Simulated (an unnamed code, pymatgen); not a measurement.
# What cell gives these lines?

The list is the powder pattern of one crystalline phase, taken with neutrons of λ = 1.622 Å. Its formula is SrVPbI. Its calculated density is 5.46 g/cm³.

Simulated with pymatgen: kinematic powder neutron diffraction, constant wavelength, bound coherent scattering lengths of natural elements, Lorentz factor 1/(sin² θ cos θ), nuclear scattering alone; isotropic B of 0.6 Å² (Pb), 0.64 Å² (I), 0.87 Å² (Sr) and 0.82 Å² (V). Listed are all lines between 10° and 50°.

| 2θ (°) | I |
| --- | --- |
| 19.581 | 26.6 |
| 19.921 | 10.0 |
| 23.900 | 12.7 |
| 25.934 | 14.0 |
| 26.196 | 4.3 |
| 30.075 | 5.2 |
| 31.304 | 100.0 |
| 34.054 | 44.1 |
| 34.664 | 3.5 |
| 35.555 | 0.6 |
| 38.774 | 0.1 |
| 39.585 | 13.3 |
| 39.765 | 10.5 |
| 40.478 | 10.4 |
| 43.464 | 3.2 |
| 44.128 | 5.2 |
| 46.062 | 9.1 |
| 47.553 | 15.3 |
| 48.927 | 22.1 |
| 49.382 | 3.5 |

Find the lattice, the cell and the symmetry.

A cell with tetragonal axes accounts for every line: 1/d² = (h² + k²)/a² + l²/c². Least squares over the listed lines gives 1/a² = 0.032591 and 1/c² = 0.011372 Å⁻².

| 2θ (°) | 1/d² obs | hkl | 1/d² calc |
| --- | --- | --- | --- |
| 19.581 | 0.04396 | 101 | 0.04396 |
| 19.921 | 0.04549 | 002 | 0.04549 |
| 23.900 | 0.06518 | 110 | 0.06518 |
| 25.934 | 0.07655 | 111 | 0.07655 |
| 26.196 | 0.07808 | 102 | 0.07808 |
| 30.075 | 0.10235 | 003 | 0.10235 |
| 31.304 | 0.11067 | 112 | 0.11067 |
| 34.054 | 0.13037 | 200 | 0.13037 |
| 34.664 | 0.13493 | 103 | 0.13494 |
| 35.555 | 0.14173 | 201 | 0.14174 |
| 38.774 | 0.16753 | 113 | 0.16753 |
| 39.585 | 0.17433 | 211 | 0.17433 |
| 39.765 | 0.17585 | 202 | 0.17585 |
| 40.478 | 0.18195 | 004 | 0.18195 |
| 43.464 | 0.20844 | 212 | 0.20844 |
| 44.128 | 0.21454 | 104 | 0.21454 |
| 46.062 | 0.23271 | 203 | 0.23271 |
| 47.553 | 0.24714 | 114 | 0.24713 |
| 48.927 | 0.26073 | 220 | 0.26073 |
| 49.382 | 0.26530 | 213 | 0.26530 |

Cell: a = 5.5392 Å, c = 9.3775 Å; volume 287.7 Å³.

In the true structure no condition holds for general hkl: the lattice is primitive. Further conditions: hk0: h+k=2n (conditions on zones mark glide planes, those on rows screw axes). Absences alone leave P4/n and P4/nmm; intensities must choose among them.

Z = ρV/(1.6605 M) = 5.46 × 287.7/(1.6605 × 472.67) = 2.00, so Z = 2.

The pattern was computed from this structure, SrVPbI, P4/nmm (no. 129, origin choice 1):

```
site  atom    x  y       z
  2b    Pb    0  0     1/2
  2a     I    0  0       0
  2c    Sr  1/2  0  0.2041
  2c     V  1/2  0  0.5347
```

The structure is made up (other elements in a known structure type) and was relaxed with DFT (PBE) in that symmetry; it need not be stable.

Measured cost of the runs behind these results (SrVPbI), all on 4 threads of AMD EPYC 9R45 (Zen 5), shared host:

| program | run | level | atoms | k-mesh | cutoff | wall time |
| --- | --- | --- | --- | --- | --- | --- |
| pymatgen | neutron powder pattern | – | – | – | – | 1.2 s |
| unnamed code | cell relaxation | PBE, spin-polarised | 8 | 5×5×3 | 420 eV | 64 s |

[Logs are printed without paths, hosts, clocks, repeated set-up lines and the standing remarks that a program may print on its own settings, such as how far it seeks lower states.]

[A formula made up here can match a known compound.]
